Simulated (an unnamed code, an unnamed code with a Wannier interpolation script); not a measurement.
**MoSO (2H monolayer (Janus)): what limits a Wannier interpolation of GW**

How do the Wannier model and the GW settings move the interpolated bands of MoSO (2H monolayer (Janus))?

Calculated with the unnamed code; maximally localised Wannier functions, PBE, plane waves, PAW.

## (1) Set-up

The cell holds 3 atoms: 1 Mo, 1 O and 1 S. Its edges and angles: a = 3.000 Å, b = 3.000 Å, c = 28.800 Å, α = 90.0°, β = 90.0°, γ = 120.0°. Vacuum lies along c.

The structure was relaxed with PBE. The structure was generated from a model, not taken from a measurement. The runs that relaxed it are not among those shown. The default PAW set here is soft_2. Its files were made with PBE. The Coulomb interaction is cut off across the vacuum.

## (2) Wannier model on 24×24×1

Localised functions give a small Hamiltonian that interpolates between mesh points at no cost.

input.yaml

```yaml
crystal:
  lattice:
    - [3.0000207014, 0.0, 0.0]
    - [-1.5000103507, 2.5980941393, 0.0]
    - [0.0, 0.0, 28.8]
  atoms:
    - { symbol: Mo, position: [0.3333333333, 0.6666666667, 0.5083344831] }
    - { symbol: O, position: [0.6666666667, 0.3333333333, 0.5482179955] }
    - { symbol: S, position: [0.6666666667, 0.3333333333, 0.4517820045] }
  periodic: [true, true, false]
kpoints:
  mp_grid: { grid: [12, 12, 1] }
hamiltonian:
  xc: pbe
scf:
  occupations: { method: fixed }
  n_extra_bands: 110
output:
  wannier:
    kmesh: [24, 24, 1]
    projections:
      - { species: Mo, l: d, shell: 4 }
      - { species: O, l: p, shell: 2 }
      - { species: S, l: p, shell: 3 }
    minimise: true
    write_hr: true
    seedname: w
    conv_tol: 1.0e-07
    max_iter: 4000
    disentanglement:
      window: [-12.92, -0.21]
      frozen_window: [-12.92, -3.21]
      conv_tol: 1.0e-08
```

Launch:

```sh
dft run input.yaml --threads 4 --pin off --max-ram 18432MiB --backend cpu --events-out ev --progress --plain --runs-dir out
```

Numbers of over 12 decimals in the logs are rounded to 6 here.

The log of the run:

```text
scf.n_extra_bands = 110 over 13 filled bands (N_el = 26.0): the run solves 123 bands
Engine: dft, aarch64-unknown-linux-gnu
Pseudopotentials: kind: paw
Pseudopotential: Mo, paw, valence charge 14, recommended cutoff 420 eV (normal), Mo.paw
Pseudopotential: O, paw, valence charge 6, recommended cutoff 420 eV (normal), O.paw
Pseudopotential: S, paw, valence charge 6, recommended cutoff 420 eV (normal), S.paw
Functional definition: PBE
  parameter kappa = 0.804
  parameter beta = 0.066725
  exchange = pbe_x(kappa = kappa, mu = beta*pi^2/3)
  correlation = pbe_c(beta = beta)
Crystal: 3 atoms, lattice volume = 224.477 Å³
Basis set: ecut = 420 eV, 4249 PW (Γ)
Bands: 123, of which v1, the nominal top of the filled ones, is band 13 counted from 1 (12 counted from 0)
Symmetry: 6 space group operations
Space group: P3m1 (ITA 156), of the structure as read, at distance tolerance 6.1e-5 Å
k-points: 19 of 144 (time reversal used)
Non-local potential: Mo, projectors of the file, l = 0: 3, l = 1: 2, l = 2: 2, l = 3: 1
Non-local potential: O, projectors of the file, l = 0: 2, l = 1: 2, l = 2: 1
Non-local potential: S, projectors of the file, l = 0: 2, l = 1: 2, l = 2: 2
PAW form: soft (Blöchl's): semilocal exchange-correlation on the pseudo side does not see the compensation charge
PAW one-centre angular grid: Mo, 590 points (default); XC on 64 Gauss nodes
PAW one-centre angular grid: O, 110 points (default); XC on 64 Gauss nodes
PAW one-centre angular grid: S, 110 points (default); XC on 64 Gauss nodes
Initial density: superposition of atomic densities (neutral atoms: chi_scale 0, normalization atom), corrected by the library's trained network
Initial wavefunctions: pseudopotential atomic-orbital guess
Functional: x = pbe(κ = 0.804, μ = 0.219515), c = pbe(β = 0.066725)
SCF iter   1: F=—  HF=-6426.955747 eV  |F-HF|=—  |Δ(HF+E_count)|=         —  Δρ=4.77e-3  dr2=5.22e-2  ethr=1.77e-3  ⟨swp⟩=6.6  Hψ=8673  notcnv=0  defer=2052
preconditioner: auto → none  [insulator: Δε(μ)=1.064 eV  Ē_g=32.291 eV  n_scr=16 (ndim 8)  ℏωp=10.5 eV  f_vac=0.786  ε∞_Penn≈1.1]
SCF iter   2: F=—  HF=-6426.981181 eV  |F-HF|=—  |Δ(HF+E_count)|=   2.54e-2  Δρ=6.00e-3  dr2=2.79e-1  ethr=2.01e-4  ⟨swp⟩=3.9  Hψ=2978  notcnv=0  defer=2052  recentre
SCF iter   3: F=—  HF=-6426.954421 eV  |F-HF|=—  |Δ(HF+E_count)|=   2.68e-2  Δρ=3.42e-3  dr2=4.86e-2  ethr=2.01e-4  ⟨swp⟩=3.7  Hψ=735  notcnv=0  defer=2052
SCF iter   4: F=—  HF=-6426.952666 eV  |F-HF|=—  |Δ(HF+E_count)|=   1.75e-3  Δρ=1.59e-3  dr2=5.08e-3  ethr=1.87e-4  ⟨swp⟩=1.8  Hψ=2592  notcnv=0  defer=2052
SCF iter   5: F=—  HF=-6426.953734 eV  |F-HF|=—  |Δ(HF+E_count)|=   1.07e-3  Δρ=6.53e-4  dr2=4.51e-4  ethr=1.95e-5  ⟨swp⟩=3.2  Hψ=738  notcnv=0  defer=2052
SCF iter   6: F=—  HF=-6426.954042 eV  |F-HF|=—  |Δ(HF+E_count)|=   3.08e-4  Δρ=1.83e-4  dr2=4.76e-5  ethr=1.74e-6  ⟨swp⟩=3.3  Hψ=725  notcnv=0  defer=2052
SCF iter   7: F=—  HF=-6426.954065 eV  |F-HF|=—  |Δ(HF+E_count)|=   2.33e-5  Δρ=4.20e-5  dr2=1.05e-5  ethr=1.83e-7  ⟨swp⟩=2.7  Hψ=1517  notcnv=0  defer=2051
SCF iter   8: F=—  HF=-6426.954066 eV  |F-HF|=—  |Δ(HF+E_count)|=   9.97e-7  Δρ=1.70e-5  dr2=1.16e-6  ethr=4.06e-8  ⟨swp⟩=2.9  Hψ=553  notcnv=0  defer=2051
SCF iter   9: F=-6426.954067 eV  HF=-6426.954067 eV  |F-HF|=2.62e-9  |Δ(HF+E_count)|=   1.85e-7  Δρ=3.61e-6  dr2=2.21e-8  ethr=3.85e-10  ⟨swp⟩=28.6  Hψ=41840  notcnv=0
SCF 1 converged in 9 iterations: F = -6426.954067 eV  dr2 = 2.21e-8
[...]
NSCF: frozen V_eff on 63 k-points
the Wannier pass solved 63 of the 576 points of its mesh, and has the states at the others by symmetry: states obtained by the crystal's operations at points that were solved too leave a residual of 7.22e-13 eV (read by the count's bands and the next), within 5.56e-6 eV
SCF converged after 9 iterations
Free energy (F): -6426.954067 eV
Harris-Foulkes:  -6426.954067 eV  (|F-HF|=2.62e-9)
Internal energy: -6426.954067 eV  (E = F + TS)
E sigma→0 (E₀):  -6426.954067 eV
Fermi energy:    -5.797448 eV
--- Per-component energies (eV) ---
  E_band       = -610.381289
  E_kinetic    = 722.103389
  E_local      = -48316.610496  (includes V_loc(G=0)·N_el)
  E_nonlocal   = 217.784481
  E_hartree    = 23680.022900
  E_xc         = -354.473920
  E_vxc        = -410.737939  (∫ρ·V_xc dr)
  E_paw        = -3958.429144  (= ΣΔE_a)
  E_vpaw       = -182.976659  (= ΣTr[D̂ρ^β])
  E_aug_tail   = 0.002451  (compensation charges beyond the density's cutoff)
  E_ewald      = 21582.646272
  E_smearing   = -0.000000  (= −TS)
  E_closure    = 0.000000  (closes the sum)
  Σ components = -6426.954067   (vs F -6426.954067, Δ=0.00e0)
--- Band table (eV; the first three rows and the last of 19) ---
  k-point 0: bands = [... 9 lower, -9.0328, -8.0063, -8.0063, -5.7974, -3.7569, -3.7569, -3.1670, -3.1670, ... 106 higher]
  k-point 1: bands = [... 9 lower, -9.0717, -8.1456, -8.1105, -5.9239, -3.8120, -3.7115, -3.3940, -3.1103, ... 106 higher]
  k-point 2: bands = [... 9 lower, -9.4240, -8.3364, -8.2994, -6.3454, -4.0075, -3.7573, -3.4932, -2.8124, ... 106 higher]
  k-point 18: bands = [... 9 lower, -10.5553, -9.6030, -8.8161, -6.8373, -4.7100, -3.0242, -2.5171, -1.8236, ... 106 higher]
  ° read free of the cell's end (the report's vacuum.weakly_bound_levels)
  °? not known for the slab's own: over its row's bound_up_to_ev there, or no deeper under its free states than its continued_xc_part_ev in size
Wannier search: line search 1 of at most 4000: gauge-dependent spread (as the search counts it) 0.7857092 Å², largest recent change 3.7e-1 Å² and fall left 5.1e-5 Å² against conv_tol 1.0e-7 Å², 0 stops escaped
```

It took 2.3 min on 4 threads of Arm Neoverse V1, shared host; peak memory 5.5 GiB; 8.7 min of CPU time.

The column dr2 measures how far the density is from self-consistency, as an energy; F and HF (Harris–Foulkes) agree once it is small.

This step gave:

```yaml
gauge_invariant_spread: 14.14 Å²
diagonal_spread: 0.01483 Å²
off_diagonal_spread: 0.7421 Å²
total_spread: 14.90 Å²
least_projectability: 0.5382
localisation_steps: 54
disentanglement_steps: 28
r_m_s_interpolation_error: 2.66e-5 eV
r_m_s_error_near_the_gap: 3.03e-5 eV
```

Near the gap the model misses directly solved bands by 0.0 meV r.m.s. and by 0 meV at most in the window tested. This tests the starting bands, not the corrections carried with them.

## (3) Wannier model on 12×12×1

Changes to input.yaml since step 2:

```diff
@@ -19,3 +19,3 @@
   wannier:
-    kmesh: [24, 24, 1]
+    kmesh: [12, 12, 1]
     projections:
```

The log of the run:

```text
[...]
Crystal: 3 atoms, lattice volume = 224.477 Å³
Basis set: ecut = 420 eV, 4249 PW (Γ)
Bands: 123, of which v1, the nominal top of the filled ones, is band 13 counted from 1 (12 counted from 0)
Symmetry: 6 space group operations
[...]
k-points: 19 of 144 (time reversal used)
[...]
SCF iter   1: F=—  HF=-6426.955747 eV  |F-HF|=—  |Δ(HF+E_count)|=         —  Δρ=4.77e-3  dr2=5.22e-2  ethr=1.77e-3  ⟨swp⟩=6.6  Hψ=8673  notcnv=0  defer=2052
[...]
SCF iter   9: F=-6426.954067 eV  HF=-6426.954067 eV  |F-HF|=2.62e-9  |Δ(HF+E_count)|=   1.85e-7  Δρ=3.61e-6  dr2=2.21e-8  ethr=3.85e-10  ⟨swp⟩=28.6  Hψ=41840  notcnv=0
SCF 1 converged in 9 iterations: F = -6426.954067 eV  dr2 = 2.21e-8
[...]
NSCF: frozen V_eff on 21 k-points
[...]
SCF converged after 9 iterations
Free energy (F): -6426.954067 eV
[...]
Internal energy: -6426.954067 eV  (E = F + TS)
E sigma→0 (E₀):  -6426.954067 eV
Fermi energy:    -5.797448 eV
[...]
--- Band table (eV; the first three rows and the last of 19) ---
  k-point 0: bands = [... 9 lower, -9.0328, -8.0063, -8.0063, -5.7974, -3.7569, -3.7569, -3.1670, -3.1670, ... 106 higher]
  k-point 1: bands = [... 9 lower, -9.0717, -8.1456, -8.1105, -5.9239, -3.8120, -3.7115, -3.3940, -3.1103, ... 106 higher]
  k-point 2: bands = [... 9 lower, -9.4240, -8.3364, -8.2994, -6.3454, -4.0075, -3.7573, -3.4932, -2.8124, ... 106 higher]
  k-point 18: bands = [... 9 lower, -10.5553, -9.6030, -8.8161, -6.8373, -4.7100, -3.0242, -2.5171, -1.8236, ... 106 higher]
  ° read free of the cell's end (the report's vacuum.weakly_bound_levels)
[...]
```

The job ended after 50 s (4 threads; peak memory 1.7 GiB; 3.2 min of CPU time).

This step gave:

```
gauge-invariant spread     : 13.97 Å²
diagonal spread            : 0.01401 Å²
off-diagonal spread        : 0.7573 Å²
total spread               : 14.74 Å²
least projectability       : 0.5382
localisation steps         : 52
disentanglement steps      : 13
r.m.s. interpolation error : 1.60e-4 eV
r.m.s. error near the gap  : 1.52e-4 eV
```

Near the gap the model misses directly solved bands by 0.2 meV r.m.s. and by 1 meV at most in the window tested. This tests the starting bands, not the corrections carried with them.

Frozen up to 2.59 eV; above it the model need not follow the bands. The electronic bands at the labelled points (eV, zero at the valence-band top; v1 is the highest filled band, c1 the lowest empty one):

```csv
point,v4,v3,v2,v1,c1,c2,c3,c4
Γ,-3.24,-2.21,-2.21,0.00,2.04,2.04,2.63,2.63
halfway,-4.29,-2.66,-2.55,-1.10,1.66,1.94,2.59,3.41
M,-4.85,-2.81,-2.15,-1.12,1.94,2.12,3.20,3.97
halfway,-4.26,-3.33,-2.85,-1.04,1.51,2.53,3.38,3.60
K,-4.76,-3.81,-3.02,-1.04,1.09,2.77,3.28,3.97
halfway,-4.11,-3.17,-2.45,-1.19,1.52,2.12,2.48,3.62
Γ,-3.24,-2.21,-2.21,0.00,2.04,2.04,2.63,2.63
```

The same for Kohn-Sham, solved directly:

```csv
point,v4,v3,v2,v1,c1,c2,c3,c4
Γ,-3.24,-2.21,-2.21,0.00,2.04,2.04,2.63,2.63
M,-4.85,-2.81,-2.15,-1.12,1.94,2.12,3.20,3.97
K,-4.76,-3.81,-3.02,-1.04,1.09,2.77,3.28,3.97
Γ,-3.24,-2.21,-2.21,0.00,2.04,2.04,2.63,2.63
```

## (4) A faulty Wannier input

Changes to input.yaml since step 3:

```diff
@@ -30,4 +30,4 @@
     disentanglement:
-      window: [-12.92, -0.21]
-      frozen_window: [-12.92, -3.21]
+      window: [-7.12, 5.59]
+      frozen_window: [-7.12, 2.59]
       conv_tol: 1.0e-08
```

The log of the run:

```text
scf.n_extra_bands = 110 over 13 filled bands (N_el = 26.0): the run solves 123 bands
Engine: dft, aarch64-unknown-linux-gnu
Pseudopotentials: kind: paw
Pseudopotential: Mo, paw, valence charge 14, recommended cutoff 420 eV (normal), Mo.paw
Pseudopotential: O, paw, valence charge 6, recommended cutoff 420 eV (normal), O.paw
Pseudopotential: S, paw, valence charge 6, recommended cutoff 420 eV (normal), S.paw
Functional definition: PBE
  parameter kappa = 0.804
  parameter beta = 0.066725
  exchange = pbe_x(kappa = kappa, mu = beta*pi^2/3)
  correlation = pbe_c(beta = beta)
Crystal: 3 atoms, lattice volume = 224.477 Å³
Basis set: ecut = 420 eV, 4249 PW (Γ)
Bands: 123, of which v1, the nominal top of the filled ones, is band 13 counted from 1 (12 counted from 0)
Symmetry: 6 space group operations
Space group: P3m1 (ITA 156), of the structure as read, at distance tolerance 6.1e-5 Å
k-points: 19 of 144 (time reversal used)
Non-local potential: Mo, projectors of the file, l = 0: 3, l = 1: 2, l = 2: 2, l = 3: 1
Non-local potential: O, projectors of the file, l = 0: 2, l = 1: 2, l = 2: 1
Non-local potential: S, projectors of the file, l = 0: 2, l = 1: 2, l = 2: 2
PAW form: soft (Blöchl's): semilocal exchange-correlation on the pseudo side does not see the compensation charge
PAW one-centre angular grid: Mo, 590 points (default); XC on 64 Gauss nodes
PAW one-centre angular grid: O, 110 points (default); XC on 64 Gauss nodes
PAW one-centre angular grid: S, 110 points (default); XC on 64 Gauss nodes
[...]
SCF converged after 9 iterations
Free energy (F): -6426.954067 eV
Harris-Foulkes:  -6426.954067 eV  (|F-HF|=2.62e-9)
Internal energy: -6426.954067 eV  (E = F + TS)
E sigma→0 (E₀):  -6426.954067 eV
Fermi energy:    -5.797448 eV
--- Per-component energies (eV) ---
  E_band       = -610.381289
  E_kinetic    = 722.103389
  E_local      = -48316.610496  (includes V_loc(G=0)·N_el)
  E_nonlocal   = 217.784481
  E_hartree    = 23680.022900
  E_xc         = -354.473920
  E_vxc        = -410.737939  (∫ρ·V_xc dr)
  E_paw        = -3958.429144  (= ΣΔE_a)
  E_vpaw       = -182.976659  (= ΣTr[D̂ρ^β])
  E_aug_tail   = 0.002451  (compensation charges beyond the density's cutoff)
  E_ewald      = 21582.646272
  E_smearing   = -0.000000  (= −TS)
  E_closure    = 0.000000  (closes the sum)
  Σ components = -6426.954067   (vs F -6426.954067, Δ=0.00e0)
--- Band table (eV; the first three rows and the last of 19) ---
  k-point 0: bands = [... 9 lower, -9.0328, -8.0063, -8.0063, -5.7974, -3.7569, -3.7569, -3.1670, -3.1670, ... 106 higher]
  k-point 1: bands = [... 9 lower, -9.0717, -8.1456, -8.1105, -5.9239, -3.8120, -3.7115, -3.3940, -3.1103, ... 106 higher]
  k-point 2: bands = [... 9 lower, -9.4240, -8.3364, -8.2994, -6.3454, -4.0075, -3.7573, -3.4932, -2.8124, ... 106 higher]
  k-point 18: bands = [... 9 lower, -10.5553, -9.6030, -8.8161, -6.8373, -4.7100, -3.0242, -2.5171, -1.8236, ... 106 higher]
  ° read free of the cell's end (the report's vacuum.weakly_bound_levels)
  °? not known for the slab's own: over its row's bound_up_to_ev there, or no deeper under its free states than its continued_xc_part_ev in size
Error: output.wannier: at mesh point 52 (counted from 0) output.wannier.disentanglement.window holds 8 states for 11 functions, beside 0 of inner shells that are left out. Raise the window's top, and output.wannier.disentanglement.top_band where it is typed. No Wannier file is written
```

The job ended after 49 s (4 threads; peak memory 1.6 GiB).

The self-consistent loop converged; the step after it was not made. The program's words: output.wannier: at mesh point 52 (counted from 0) output.wannier.disentanglement.window holds 8 states for 11 functions, beside 0 of inner shells that are left out. Raise the window's top, and output.wannier.disentanglement.top_band where it is typed. No Wannier file is written

The fault put into this input: windows typed from the Fermi level.

[end of part 1 of 2]

[Paths, hosts, dates, memory and timing lines, banners, echoed tables and standing remarks are left out of the program output.]

[Logs are printed without paths, hosts, clocks, repeated set-up lines and the standing remarks that a program may print on its own settings, such as how far it seeks lower states.]

[Runs of the session that timed out or met a known fault of the program may be left out.]

[Hosts, paths, dates, database ids (printed as entryN), source tags and the programs' standing remarks are cut or masked in the printed files.]
